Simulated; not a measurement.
Electron–phonon scattering in NiGeW in the AlB2 type. Symmetry: P-6m2, No. 187, hexagonal system. Conventional cell: a = 4.145 Å, b = 4.145 Å, c = 2.772 Å, α = 90.00°, β = 90.00°, γ = 120.00°. Nearest to W lie 6 Ni at 2.77 Å and 6 Ge at 2.77 Å and 2 W at 2.77 Å. Nearest to Ge lie 3 Ni at 2.39 Å and 6 W at 2.77 Å and 2 Ge at 2.77 Å. Ni has 3 Ge at 2.39 Å and 6 W at 2.77 Å and 2 Ni at 2.77 Å nearest. Farther neighbours are not listed. The calculation used DFT PBE, scalar-relativistic, plane waves, PAW; PAW set soft_1, with cutoff 420 eV, 9×9×9 k-mesh, Methfessel-Paxton occupations, smearing width 0.2 eV, 12×12×16 scattering mesh, 3×3×3 q-mesh, PAW set soft 1 in one of its runs. The run is PBE, q 3×3×3, k 9×9×9, scattering 12×12×16, the coupling constant λ is 0.504 and the log mean phonon energy ħω_log is 14.2 meV. The states at the Fermi level are 1.14 states/eV/spin/cell, the resistivity at 300 K is 46.9, 46.9, 23.1 μΩ cm (xx, yy, zz) and the Drude plasma energy is 3.73, 3.73, 5.11 eV (xx, yy, zz). The resistivity times mean free path is 14.2, 14.2, 7.55 × 10⁻¹⁶ Ω m² (xx, yy, zz) and the change between its two finest scattering meshes is λ 11 %, resistivity at 300 K 36 %. The time of that run is 9.8 min. It took 9 runs, 27 min in all on 4 threads of AMD EPYC 9R14 (Zen 4), shared host (the runs of this entry). On the last rung that gave a resistivity at the base settings (q 3×3×3, k 9×9×9, scattering 12×12×16), NiGeW in the AlB2 type has λ = 0.50 and a phonon-limited resistivity of 39.0 μΩ cm at 300 K. The structure was built from a prototype and need not be the compound's stable phase. This run has no spin polarisation, although Ni can carry a moment. The program's warnings: phonon interpolation lacks quadrupole term. The resistivity is not converged: the component that moves most changes by 36 % between the two finest meshes at 300 K. No spin–orbit coupling, which matters for W. The structure is a hand-built model. At 800 K the mean free path from ρℓ/ρ falls to about 1.0 nm in the direction where it is shortest, a few atomic spacings, where real metals begin to saturate below the Boltzmann values. In the run quoted no mode is imaginary at the wavevectors of the 3×3×3 mesh; wavevectors off that mesh are interpolated. Only scattering by harmonic phonons counts; impurities, grain boundaries and thermal expansion are left out. The structure was built by hand as an ordered model, and its stability against other phases was not tested.

[Hosts, paths, dates, database ids (printed as entryN), source tags and the programs' standing remarks are cut or masked in the printed files.]
